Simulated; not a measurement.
## Se on W(100): change of the work function

Aim: the work function of W(100) at several coverages of Se (hollow site), and the dipole that each adsorbate carries.

Main program and level: unnamed code; plane-wave DFT, r2SCAN, built-in PAW, in the first sound run; inputs show where later runs differ.

**1. Starting point**

The cell holds 5 atoms: 5 W. Cell: a = 3.160 Å, b = 3.160 Å, c = 24.320 Å, α = 90.0°, β = 90.0°, γ = 90.0°. Vacuum lies along c.

**2. The clean slab**

The bare slab comes first, as the zero from which every change is counted. The two lowest layers are held at bulk places and the upper ones relax. The dipole correction removes the false field that a one-sided slab makes across the periodic vacuum, so each face gets a flat vacuum level of its own.

Input file input.yaml:

```yaml
crystal:
  lattice:
    - [3.16, 0.0, 0.0]
    - [0.0, 3.16, 0.0]
    - [0.0, 0.0, 24.32]
  atoms:
    - { symbol: W, position: [0.0, 0.0, 0.3700657895] }
    - { symbol: W, position: [0.5, 0.5, 0.4350328947] }
    - { symbol: W, position: [0.0, 0.0, 0.5] }
    - { symbol: W, position: [0.5, 0.5, 0.5649671053] }
    - { symbol: W, position: [0.0, 0.0, 0.6299342105] }
kpoints:
  mp_grid: { grid: [10, 10, 1] }
hamiltonian:
  xc: r2scan
scf:
  occupations: { method: fermi_dirac, width: 0.1 }
  convergence: { dr2_threshold: 1.0e-08 }
efield:
  axis: 3
  dipole_correction: true
  ramp_position: 0.97
  ramp_width: 0.06
relax:
  f_tol: 0.02
  max_steps: 60
  constraints: [{ sites: [0, 1] }]
output:
  write_potential: true
  write_density: true
  volumetric_format: npy
```

On the command line:

```console
dft run input.yaml --threads 4 --pin off --max-ram 12288MiB --backend cpu --events-out ev --progress --plain --runs-dir out
```

Numbers of over 12 decimals in the logs are rounded to 6 here.

Log:

```text
Engine: dft, aarch64-unknown-linux-gnu
Pseudopotentials: kind: paw
Pseudopotential: W, paw, valence charge 14, recommended cutoff 500 eV (meta_gga), W.paw
Functional definition: r2SCAN
  parameter k0 = 0.174
  parameter k1 = 0.065
  parameter a1 = 4.9479
  exchange = r2scan_x(k0 = k0, k1 = k1, a1 = a1)
  correlation = r2scan_c
Crystal: 5 atoms, lattice volume = 242.850 Å³
Basis set: ecut = 500 eV, 6117 PW (Γ), exchange–correlation on 96×96×720 points (64 copies of the dense FFT grid, shifted against one another)
Bands: 42, of which v1, the nominal top of the filled ones, is band 35 counted from 1 (34 counted from 0)
Symmetry: 8 space group operations
k-points: 21 of 100
Non-local potential: W, projectors of the file, l = 0: 3, l = 1: 2, l = 2: 2, l = 3: 1
PAW form: soft (Blöchl's): semilocal exchange-correlation on the pseudo side does not see the compensation charge
PAW frozen core: W, regenerated for the run's functional (the file was generated under x = pbe(κ = 0.804, μ = 0.219515), c = pbe(β = 0.066725))
PAW one-centre angular grid: W, 590 points (default); XC on 160 Gauss nodes
Initial density: superposition of atomic densities (neutral atoms: chi_scale 0, normalization atom), corrected by the library's trained network
Initial wavefunctions: pseudopotential atomic-orbital guess
Functional: x = r2scan, c = r2scan; τ floored in thin density (d = 2e-4 eV/Å³)
SCF iter   1: F=—  HF=-51980.702501 eV  |F-HF|=—  |Δ(HF+E_count)|=         —  Δρ=7.08e-3  dr2=5.33e-1  dr2_τ=2.30e-1  ethr=1.77e-3  p=0.000 e·Å  D=7.74e-15 V/Å  ΔV_dip=-0.00 eV  dr2_dipole=1.03e-7  V_vac-E_F(+/−)=4.49/4.49 eV  ⟨swp⟩=8.8  Hψ=4350  notcnv=0
efield: sawtooth ramp at fractional position 0.9700 (set: `efield.ramp_position`, or a place that a band, a saddle search or an elastic batch's reference lends), width 0.0600; the density the first Hamiltonian is built on has a dipole p = 0.000 e·Å; the dipole correction subtracts the counter field D = 7.74e-15 V/Å, which shifts the + side's vacuum level by -0.00 eV against the − side's; the planar-averaged density in the ramp window peaks in size at 1.3e-5 e/Å³
preconditioner: auto → LDOS  [metal: Δε(μ)=0.028 eV  Ē_g=4.493 eV  σ=0.100 eV  W_gap=0.07  n_scr=44 (ndim 8)  ℏωp=13.1 eV  f_vac=0.578  D(μ)=6.56/eV (n_scr^D=44)  β→1.0]
SCF iter   2: F=—  HF=-51980.722653 eV  |F-HF|=—  |Δ(HF+E_count)|=   2.02e-2  Δρ=4.56e-3  dr2=1.34e-1  dr2_τ=1.84e-2  ethr=7.61e-4  p=-0.000 e·Å  D=-1.03e-5 V/Å  ΔV_dip=0.00 eV  dr2_dipole=2.11e-7  V_vac-E_F(+/−)=4.23/4.23 eV  ⟨swp⟩=3.1  Hψ=1560  notcnv=0
SCF iter   3: F=—  HF=-51980.719888 eV  |F-HF|=—  |Δ(HF+E_count)|=   2.77e-3  Δρ=1.36e-3  dr2=1.26e-2  dr2_τ=1.71e-3  ethr=1.91e-4  p=-0.000 e·Å  D=-4.72e-6 V/Å  ΔV_dip=0.00 eV  dr2_dipole=1.64e-8  V_vac-E_F(+/−)=4.26/4.26 eV  ⟨swp⟩=2.0  Hψ=1334  notcnv=0
SCF iter   4: F=—  HF=-51980.720743 eV  |F-HF|=—  |Δ(HF+E_count)|=   8.55e-4  Δρ=4.17e-4  dr2=6.45e-4  dr2_τ=1.10e-4  ethr=1.80e-5  p=-0.000 e·Å  D=-3.39e-6 V/Å  ΔV_dip=0.00 eV  dr2_dipole=6.69e-10  V_vac-E_F(+/−)=4.24/4.24 eV  ⟨swp⟩=2.3  Hψ=1205  notcnv=0
SCF iter   5: F=—  HF=-51980.721090 eV  |F-HF|=—  |Δ(HF+E_count)|=   3.47e-4  Δρ=1.84e-4  dr2=8.16e-5  dr2_τ=1.28e-5  ethr=9.21e-7  p=-0.000 e·Å  D=-2.15e-6 V/Å  ΔV_dip=0.00 eV  dr2_dipole=3.28e-10  V_vac-E_F(+/−)=4.22/4.22 eV  ⟨swp⟩=3.3  Hψ=1678  notcnv=0
SCF iter   6: F=—  HF=-51980.721234 eV  |F-HF|=—  |Δ(HF+E_count)|=   1.44e-4  Δρ=7.42e-5  dr2=1.13e-5  dr2_τ=1.56e-6  ethr=1.17e-7  p=-0.000 e·Å  D=-1.07e-6 V/Å  ΔV_dip=0.00 eV  dr2_dipole=1.01e-11  V_vac-E_F(+/−)=4.21/4.21 eV  ⟨swp⟩=2.9  Hψ=1644  notcnv=0
SCF iter   7: F=—  HF=-51980.721257 eV  |F-HF|=—  |Δ(HF+E_count)|=   2.29e-5  Δρ=2.26e-5  dr2=8.99e-7  dr2_τ=4.70e-8  ethr=1.61e-8  p=-0.000 e·Å  D=-5.24e-7 V/Å  ΔV_dip=0.00 eV  dr2_dipole=9.57e-13  V_vac-E_F(+/−)=4.21/4.21 eV  ⟨swp⟩=3.4  Hψ=1700  notcnv=0
SCF iter   8: F=—  HF=-51980.721341 eV  |F-HF|=—  |Δ(HF+E_count)|=   8.44e-5  Δρ=5.42e-6  dr2=1.30e-7  dr2_τ=4.75e-9  ethr=1.28e-9  p=-0.000 e·Å  D=-1.90e-7 V/Å  ΔV_dip=0.00 eV  dr2_dipole=2.87e-13  V_vac-E_F(+/−)=4.21/4.21 eV  ⟨swp⟩=3.6  Hψ=1958  notcnv=0
SCF iter   9: F=—  HF=-51980.721341 eV  |F-HF|=—  |Δ(HF+E_count)|=   1.15e-7  Δρ=2.01e-6  dr2=2.54e-8  dr2_τ=1.02e-9  ethr=1.86e-10  p=-0.000 e·Å  D=-7.59e-8 V/Å  ΔV_dip=0.00 eV  dr2_dipole=7.86e-14  V_vac-E_F(+/−)=4.21/4.21 eV  ⟨swp⟩=2.8  Hψ=1594  notcnv=0
SCF iter  10: F=-51980.721341 eV  HF=-51980.721341 eV  |F-HF|=4.37e-10  |Δ(HF+E_count)|=   1.12e-8  Δρ=8.32e-7  dr2=4.20e-9  dr2_τ=2.03e-10  ethr=1.43e-11  p=-0.000 e·Å  D=-3.06e-8 V/Å  ΔV_dip=0.00 eV  dr2_dipole=1.26e-13  V_vac-E_F(+/−)=4.21/4.21 eV  ⟨swp⟩=11.4  Hψ=6670  notcnv=0
SCF 1 converged in 10 iterations: F = -51980.721341 eV  dr2 = 4.20e-9
  greatest PAW one-centre occupation: 0.999 electrons in one spin orbital (limit 2), on the W atom at site 4 (counted from 0), in its partial waves of l = 0
relax step   1: F+E_penalty+E_count = -51980.72134117 eV  Δ(F+E_penalty+E_count) = +0.000e0 eV  max|allowed force component| = 1.766e0 eV/Å  Δτ_max = 0.0000 Å  (10 SCF iters, accepted)
Initial density: handed on by an earlier stage of this run
Initial wavefunctions: those handed on with the density
iter 1 solved again at ethr=1.87e-3 eV; its pass at ethr=3.10e-3 eV (dr2=1.31e0 eV) is discarded
SCF iter   1: F=—  HF=-51979.718544 eV  |F-HF|=—  |Δ(HF+E_count)|=         —  Δρ=1.27e-2  dr2=1.37e0  dr2_τ=7.24e0  ethr=1.87e-3  p=0.000 e·Å  D=1.00e-8 V/Å  ΔV_dip=-0.00 eV  dr2_dipole=1.79e-1  V_vac-E_F(+/−)=4.21/4.21 eV  ⟨swp⟩=1.2  Hψ=4022  notcnv=0
efield: sawtooth ramp at fractional position 0.9700 (set: `efield.ramp_position`, or a place that a band, a saddle search or an elastic batch's reference lends), width 0.0600; the density the first Hamiltonian is built on has a dipole p = 0.000 e·Å; the dipole correction subtracts the counter field D = 1.00e-8 V/Å, which shifts the + side's vacuum level by -0.00 eV against the − side's; the planar-averaged density in the ramp window peaks in size at 8.2e-7 e/Å³
preconditioner: auto → LDOS  [metal: Δε(μ)=0.030 eV  Ē_g=4.628 eV  σ=0.100 eV  W_gap=0.07  n_scr=44 (ndim 8)  ℏωp=13.1 eV  f_vac=0.587  D(μ)=5.28/eV (n_scr^D=14)  β→1.0]
SCF iter   2: F=—  HF=-51980.776392 eV  |F-HF|=—  |Δ(HF+E_count)|=    1.06e0  Δρ=7.01e-3  dr2=6.99e-1  dr2_τ=2.83e-2  ethr=1.87e-3  p=0.021 e·Å  D=1.54e-2 V/Å  ΔV_dip=-0.37 eV  dr2_dipole=2.07e-1  V_vac-E_F(+/−)=3.86/4.23 eV  ⟨swp⟩=3.0  Hψ=1745  notcnv=0
[...]
preconditioner: auto → LDOS  [metal: Δε(μ)=0.008 eV  Ē_g=4.574 eV  σ=0.100 eV  W_gap=0.02  n_scr=44 (ndim 8)  ℏωp=13.1 eV  f_vac=0.584  D(μ)=5.94/eV (n_scr^D=36)  β→1.0]
SCF iter   2: F=—  HF=-51980.896652 eV  |F-HF|=—  |Δ(HF+E_count)|=   4.11e-2  Δρ=1.10e-3  dr2=1.53e-2  dr2_τ=1.12e-3  ethr=1.85e-4  p=0.011 e·Å  D=7.84e-3 V/Å  ΔV_dip=-0.19 eV  dr2_dipole=3.01e-3  V_vac-E_F(+/−)=4.04/4.23 eV  ⟨swp⟩=1.9  Hψ=1137  notcnv=0
SCF iter   3: F=—  HF=-51980.895311 eV  |F-HF|=—  |Δ(HF+E_count)|=   1.34e-3  Δρ=4.25e-4  dr2=1.71e-3  dr2_τ=1.60e-4  ethr=2.18e-5  p=0.008 e·Å  D=6.09e-3 V/Å  ΔV_dip=-0.15 eV  dr2_dipole=1.16e-5  V_vac-E_F(+/−)=4.08/4.23 eV  ⟨swp⟩=3.0  Hψ=1542  notcnv=0
SCF iter   4: F=—  HF=-51980.895198 eV  |F-HF|=—  |Δ(HF+E_count)|=   1.13e-4  Δρ=1.04e-4  dr2=6.36e-5  dr2_τ=1.27e-5  ethr=2.44e-6  p=0.008 e·Å  D=5.96e-3 V/Å  ΔV_dip=-0.14 eV  dr2_dipole=3.49e-10  V_vac-E_F(+/−)=4.08/4.23 eV  ⟨swp⟩=2.3  Hψ=1206  notcnv=0
SCF iter   5: F=—  HF=-51980.895220 eV  |F-HF|=—  |Δ(HF+E_count)|=   2.23e-5  Δρ=4.54e-5  dr2=1.23e-5  dr2_τ=1.50e-6  ethr=9.08e-8  p=0.008 e·Å  D=5.76e-3 V/Å  ΔV_dip=-0.14 eV  dr2_dipole=2.84e-7  V_vac-E_F(+/−)=4.09/4.23 eV  ⟨swp⟩=2.5  Hψ=1523  notcnv=0
SCF iter   6: F=—  HF=-51980.895216 eV  |F-HF|=—  |Δ(HF+E_count)|=   3.89e-6  Δρ=1.49e-5  dr2=1.14e-6  dr2_τ=1.12e-7  ethr=1.76e-8  p=0.008 e·Å  D=5.59e-3 V/Å  ΔV_dip=-0.14 eV  dr2_dipole=2.41e-8  V_vac-E_F(+/−)=4.09/4.23 eV  ⟨swp⟩=2.4  Hψ=1333  notcnv=0
SCF iter   7: F=—  HF=-51980.895297 eV  |F-HF|=—  |Δ(HF+E_count)|=   8.04e-5  Δρ=5.45e-6  dr2=1.97e-7  dr2_τ=1.45e-8  ethr=1.64e-9  p=0.007 e·Å  D=5.49e-3 V/Å  ΔV_dip=-0.13 eV  dr2_dipole=9.74e-9  V_vac-E_F(+/−)=4.10/4.23 eV  ⟨swp⟩=3.0  Hψ=1621  notcnv=0
SCF iter   8: F=—  HF=-51980.895297 eV  |F-HF|=—  |Δ(HF+E_count)|=   6.97e-8  Δρ=2.21e-6  dr2=5.66e-8  dr2_τ=3.90e-9  ethr=2.82e-10  p=0.007 e·Å  D=5.44e-3 V/Å  ΔV_dip=-0.13 eV  dr2_dipole=1.57e-9  V_vac-E_F(+/−)=4.10/4.23 eV  ⟨swp⟩=2.8  Hψ=1546  notcnv=0
SCF iter   9: F=-51980.895297 eV  HF=-51980.895297 eV  |F-HF|=1.99e-9  |Δ(HF+E_count)|=   8.13e-9  Δρ=9.41e-7  dr2=6.08e-9  dr2_τ=8.79e-10  ethr=1.43e-11  p=0.007 e·Å  D=5.43e-3 V/Å  ΔV_dip=-0.13 eV  dr2_dipole=2.01e-11  V_vac-E_F(+/−)=4.10/4.23 eV  ⟨swp⟩=9.6  Hψ=6958  notcnv=0
SCF 5 converged in 9 iterations: F = -51980.895297 eV  dr2 = 6.08e-9
relax step   5: F+E_penalty+E_count = -51980.89529678 eV  Δ(F+E_penalty+E_count) = -2.264e-3 eV  max|allowed force component| = 6.886e-3 eV/Å  Δτ_max = 0.0256 Å  (9 SCF iters, accepted)
NSCF: frozen V_eff on 21 k-points
the search or the solves at the SCF's close seem to have found levels that the self-consistency loop had missed (the run counts 1). By its estimate they hold under 1e-12 electrons; where the run keeps them, the occupations were computed again with them
iter 1 solved again at ethr=8.68e-12 eV; its pass at ethr=3.10e-3 eV (dr2=6.07e-9 eV) is discarded
SCF iter   1: F=—  HF=-51980.895297 eV  |F-HF|=—  |Δ(HF+E_count)|=         —  Δρ=9.41e-7  dr2=6.08e-9  dr2_τ=8.79e-10  ethr=8.68e-12  p=0.007 e·Å  D=5.43e-3 V/Å  ΔV_dip=-0.13 eV  dr2_dipole=2.01e-11  V_vac-E_F(+/−)=4.10/4.23 eV  ⟨swp⟩=1.0  Hψ=3713  notcnv=0
efield: sawtooth ramp at fractional position 0.9700 (kept from the solve that this one continues, or follows in the run), width 0.0600; the density the first Hamiltonian is built on has a dipole p = 0.007 e·Å; the dipole correction subtracts the counter field D = 5.43e-3 V/Å, which shifts the + side's vacuum level by -0.13 eV against the − side's; the planar-averaged density in the ramp window peaks in size at 6.0e-7 e/Å³
preconditioner: auto → LDOS  [metal: Δε(μ)=0.086 eV  Ē_g=4.567 eV  σ=0.100 eV  W_gap=0.20  n_scr=44 (ndim 8)  ℏωp=13.1 eV  f_vac=0.583  D(μ)=5.89/eV (n_scr^D=36)  β→1.0]
SCF iter   2: F=-51980.895297 eV  HF=-51980.895297 eV  |F-HF|=5.64e-9  |Δ(HF+E_count)|=   2.28e-9  Δρ=8.84e-7  dr2=6.57e-9  dr2_τ=6.21e-10  ethr=8.68e-12  p=0.007 e·Å  D=5.42e-3 V/Å  ΔV_dip=-0.13 eV  dr2_dipole=5.40e-10  V_vac-E_F(+/−)=4.10/4.23 eV  ⟨swp⟩=10.9  Hψ=6388  notcnv=0
SCF 6 converged in 2 iterations: F = -51980.895297 eV  dr2 = 6.57e-9
NSCF: frozen V_eff on 21 k-points
the band table was solved once a step of the walk had ended and its energy, with any forces and stress, was formed, with the checks that follow a solve (4375 applications of the Hamiltonian). They found nothing against the state; the energy, forces and stress were not computed again (output.eigenvalues in the input reference)
WARN: The output density's exchange-correlation potential varies sharply where the density is thin. Do not read a vacuum level from v_tot or v_xc, or from such a field of the output density. On a cell that repeats whose density bears no net charge and no dipole along the vacuum's axis use v_es (v_loc + v_h of the components); under efield.dipole_correction with no amplitude use v_es + v_field, which holds any externa [...]
SCF converged after 2 iterations
Free energy (F): -51980.895297 eV
Harris-Foulkes:  -51980.895297 eV  (|F-HF|=5.64e-9)
Internal energy: -51980.707934 eV  (E = F + TS)
E sigma→0 (E₀):  -51980.801615 eV
Entropy (-TS):   -0.187363 eV (-37.473 meV/atom)
Fermi energy:    4.588037 eV
Dipole field:    D = 0.005452 V/Å  (p = 0.007317 e·Å, saw-weighted, corrected)
Work function:   Φ+ = 4.0965 eV   Φ− = 4.2291 eV
Levels:          The Fermi level and band energies are counted from a zero that moves with the ramp; work functions are not
--- Per-component energies (eV) ---
  E_band       = -1709.505304
  E_kinetic    = 2244.056299
  E_local      = -86756.332311  (includes V_loc(G=0)·N_el)
  E_nonlocal   = 11.979445
  E_hartree    = 42340.211893
  E_xc         = -1237.966331
  E_vxc        = -1290.175337  (∫ρ·V_xc dr)
  E_paw        = -42966.628913  (= ΣΔE_a)
  E_vpaw       = -666.839190  (= ΣTr[D̂ρ^β])
  E_aug_tail   = -0.000253  (compensation charges beyond the density's cutoff)
  E_vtau       = 67.367739  (kinetic-family band-sum trace: ∫τ·v_τ [+ j·A + Jᵃ·Aᵃ] dr)
  E_efield     = 0.000020  (sawtooth field / dipole correction)
  E_vefield    = 0.010543  (∫n·V_field dr)
  E_ewald      = 34386.911960
  E_core_change = -2.939744  (= ΣΔE_core)
  E_smearing   = -0.187363  (= −TS)
  E_closure    = 0.000000  (closes the sum)
  Σ components = -51980.895297   (vs F -51980.895297, Δ=0.00e0)
--- Forces (eV/Å), atoms counted from 1 ---
  atom   1  W      0.00000000     0.00000000     1.51362786
  atom   2  W     -0.00000000     0.00000000    -1.50722713
  atom   3  W     -0.00000000     0.00000000    -0.00184552
  atom   4  W      0.00000000    -0.00000000     0.00227287
  atom   5  W     -0.00000000    -0.00000000    -0.00687859
  max |Σ_I F_I| component: 5.05e-5 eV/Å
--- Band table (eV; the first three rows and the last of 21) ---
  k-point 0: bands = [... 31 lower, 3.8611, 3.8611, 4.2873, 4.4319, 4.5965, 4.6455, 4.6455, 4.6901, ... 3 higher]
  k-point 1: bands = [... 31 lower, 3.9148, 3.9287, 4.0441, 4.1782, 4.4696, 4.8163, 5.3190, 5.4146, ... 3 higher]
  k-point 2: bands = [... 31 lower, 3.5611, 3.6813, 3.8732, 3.8886, 5.0016, 5.3901, 5.4096, 5.6923, ... 3 higher]
  k-point 20: bands = [... 31 lower, 3.4824, 3.4824, 6.3830, 6.3830, 6.5974, 6.7498, 6.9997, 6.9997, ... 3 higher]
--- Relaxed structure (5 steps of the walk, 5 accepted, 0 SCFs on fresh bases) ---
  F+E_penalty+E_count = -51980.89529678 eV   max|allowed force component| = 6.886e-3 eV/Å
  atoms:
    - { symbol: W, position: [0.0, 0.0, 0.3700657895] }
    - { symbol: W, position: [0.500000, 0.500000, 0.435033] }
    - { symbol: W, position: [-1.4510349756259761e-18, 0.0, 0.499030] }
    - { symbol: W, position: [0.500000, 0.500000, 0.566356] }
    - { symbol: W, position: [-9.085479580254069e-18, 0, 0.623858] }
```

Wall time 52 s (4 threads of Arm Neoverse V2, shared host); peak memory 1 GiB.

Relaxation path:

| step | energy less that of the first step (eV) | largest force component (eV/Å) |
| --- | --- | --- |
| 1 | 0.0000 | 1.7660 |
| 2 | -0.0001 | 2.1330 |
| 3 | -0.1650 | 0.2527 |
| 4 | -0.1717 | 0.1539 |
| 5 | -0.1740 | 0.0069 |

The run keeps the 8 symmetry operations that it works with, so distortions that break them were not tested.

The atoms that moved most (Å):

| atom | dx | dy | dz | length |
| --- | --- | --- | --- | --- |
| W5 | 0.000 | 0.000 | -0.148 | 0.148 |
| W4 | 0.000 | 0.000 | 0.034 | 0.034 |
| W3 | 0.000 | 0.000 | -0.024 | 0.024 |

The relaxed structure:

```cif
data_structure
_symmetry_space_group_name_H-M 'P 1'
_symmetry_Int_Tables_number 1
_cell_length_a 3.1600
_cell_length_b 3.1600
_cell_length_c 24.3200
_cell_angle_alpha 90.000
_cell_angle_beta 90.000
_cell_angle_gamma 90.000
_cell_volume 242.85
loop_
_atom_site_label
_atom_site_type_symbol
_atom_site_fract_x
_atom_site_fract_y
_atom_site_fract_z
_atom_site_occupancy
W1 W 0.00000 0.00000 0.37007 1
W2 W 0.50000 0.50000 0.43503 1
W3 W 0.00000 0.00000 0.49903 1
W4 W 0.50000 0.50000 0.56636 1
W5 W 0.00000 0.00000 0.62386 1
```

Numbers from this step:

| Property | Result |
| --- | --- |
| energy at zero smearing | -51980.8016 eV |
| work function, upper face | 4.096 eV |
| work function, lower face | 4.229 eV |
| dipole along the normal | 0.007317 e·Å |
| step between the vacuum levels | -0.1326 eV |

Running mean over 1.58 Å of the planar mean; the ramp of the sawtooth is left out. The electron's electrostatic potential energy less the Fermi level by z:

z (Å), electron's electrostatic potential energy less the Fermi level (eV) and a bar from the least value:
```
      3.0        4.2 ##############################
      3.5        4.2 ##############################
      4.0        4.2 ##############################
      4.5        4.2 ##############################
      5.0        4.2 ##############################
      5.5        4.2 ##############################
      6.0        4.1 ##############################
      6.5        3.9 ##############################
      7.0        3.4 #############################
      7.5        1.7 ##########################
      8.0       -2.5 ###################
      8.5       -7.9 ##########
      9.0      -11.2 #####
      9.5      -12.0 ###
     10.0      -12.2 ###
     10.5      -12.4 ###
     11.0      -12.7 ##
     11.5      -12.7 ##
     12.0      -12.5 ##
     12.5      -12.1 ###
     13.0      -12.0 ###
     13.5      -12.4 ###
     14.0      -13.5 #
     14.5      -14.0 
     15.0      -12.8 ##
     15.5       -9.6 #######
     16.0       -4.4 ################
     16.5        0.5 ########################
     17.0        2.9 ############################
     17.5        3.7 #############################
     18.0        4.0 ##############################
     18.5        4.1 ##############################
     19.0        4.1 ##############################
     19.5        4.1 ##############################
     20.0        4.1 ##############################
     20.5        4.1 ##############################
     21.0        4.1 ##############################
```

The relaxation took 5 steps and lowered the energy by 0.17 eV; the largest force on the free atoms ends at 0.0069 eV/Å.

The work function of the upper face is 4.10 eV.

(Part 1 of 4 ends here.)

[Logs are printed without paths, hosts, clocks, repeated set-up lines and the standing remarks that a program may print on its own settings, such as how far it seeks lower states.]

[Hosts, paths, dates, database ids (printed as entryN), source tags and the programs' standing remarks are cut or masked in the printed files.]

[Maps of the electrostatic potential energy from the program leave out the sawtooth potential of an applied field or a dipole correction, so their vacuum need not be flat; planar profiles and work functions include it.]
